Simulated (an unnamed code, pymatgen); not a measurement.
**Powder indexing, worked**

A single-phase powder gives the lines below with neutrons of λ = 1.1545 Å. Its formula is CaTlH3. Its calculated density is 4.81 g/cm³.

Simulated with pymatgen: kinematic powder neutron diffraction, constant wavelength, bound coherent scattering lengths of natural elements, Lorentz factor 1/(sin² θ cos θ), nuclear scattering alone; isotropic B of 0.49 Å² (Tl), 1.14 Å² (Ca) and 1.74 Å² (H). Listed are lines of intensity 1 or more between 2° and 85°.

```tsv
2θ (°)	I
15.063	21.1
21.364	100.0
26.243	6.5
34.085	16.3
37.453	62.9
46.309	11.0
48.973	35.7
51.534	2.9
56.404	5.9
58.736	48.6
65.424	8.9
67.571	27.1
71.770	1.4
73.831	7.2
75.871	14.2
79.898	1.4
81.892	3.7
83.876	35.0
```

**Task.** Index the lines, give the cell and say what the absences tell of the space group.

Take 1/d² = (2 sin θ/λ)² for each line. The values are whole multiples N of one number, 0.051556 Å⁻², so the metric is cubic with N = h² + k² + l².

| 2θ (°) | 1/d² (Å⁻²) | N | hkl | a = d√N (Å) |
| --- | --- | --- | --- | --- |
| 15.063 | 0.05156 | 1 | 100 | 4.4041 |
| 21.364 | 0.10311 | 2 | 110 | 4.4042 |
| 26.243 | 0.15466 | 3 | 111 | 4.4042 |
| 34.085 | 0.25778 | 5 | 210 | 4.4041 |
| 37.453 | 0.30933 | 6 | 211 | 4.4042 |
| 46.309 | 0.46401 | 9 | 221, 300 | 4.4041 |
| 48.973 | 0.51556 | 10 | 310 | 4.4041 |
| 51.534 | 0.56712 | 11 | 311 | 4.4041 |
| 56.404 | 0.67023 | 13 | 320 | 4.4041 |
| 58.736 | 0.72178 | 14 | 321 | 4.4042 |
| 65.424 | 0.87645 | 17 | 410, 322 | 4.4041 |
| 67.571 | 0.92801 | 18 | 411, 330 | 4.4041 |
| 71.770 | 1.03111 | 20 | 420 | 4.4042 |
| 73.831 | 1.08267 | 21 | 421 | 4.4041 |
| 75.871 | 1.13424 | 22 | 332 | 4.4041 |
| 79.898 | 1.23733 | 24 | 422 | 4.4042 |
| 81.892 | 1.28889 | 25 | 430, 500 | 4.4042 |
| 83.876 | 1.34044 | 26 | 431, 510 | 4.4042 |

Cell: a = 4.4041 Å; volume 85.4 Å³.

In the true structure no condition holds for general hkl: the lattice is primitive. The space group sets no further condition on zones or rows. Absences alone leave P23, Pm-3, P432, P-43m and Pm-3m; intensities must choose among them.

Z = ρV/(1.6605 M) = 4.81 × 85.4/(1.6605 × 247.49) = 1.00, so Z = 1.

Structure used (CaTlH3, Pm-3m (no. 221)):

| site | atom | x | y | z |
| --- | --- | --- | --- | --- |
| 1a | Tl | 0 | 0 | 0 |
| 1b | Ca | 1/2 | 1/2 | 1/2 |
| 3c | H | 1/2 | 1/2 | 0 |

The structure is made up (other elements in a known structure type) and was relaxed with DFT (PBE) in that symmetry; it need not be stable.

Wall times of the underlying runs (CaTlH3), all on 4 threads of AMD EPYC 9R14 (Zen 4), shared host:

| program | run | level | atoms | k-mesh | cutoff | wall time |
| --- | --- | --- | --- | --- | --- | --- |
| pymatgen | neutron powder pattern | – | – | – | – | 1 s |
| unnamed code | cell relaxation | PBE | 5 | 7×7×7 | 420 eV | 2.4 s |

[Logs are printed without paths, hosts, clocks, repeated set-up lines and the standing remarks that a program may print on its own settings, such as how far it seeks lower states.]

[A formula made up here can match a known compound.]
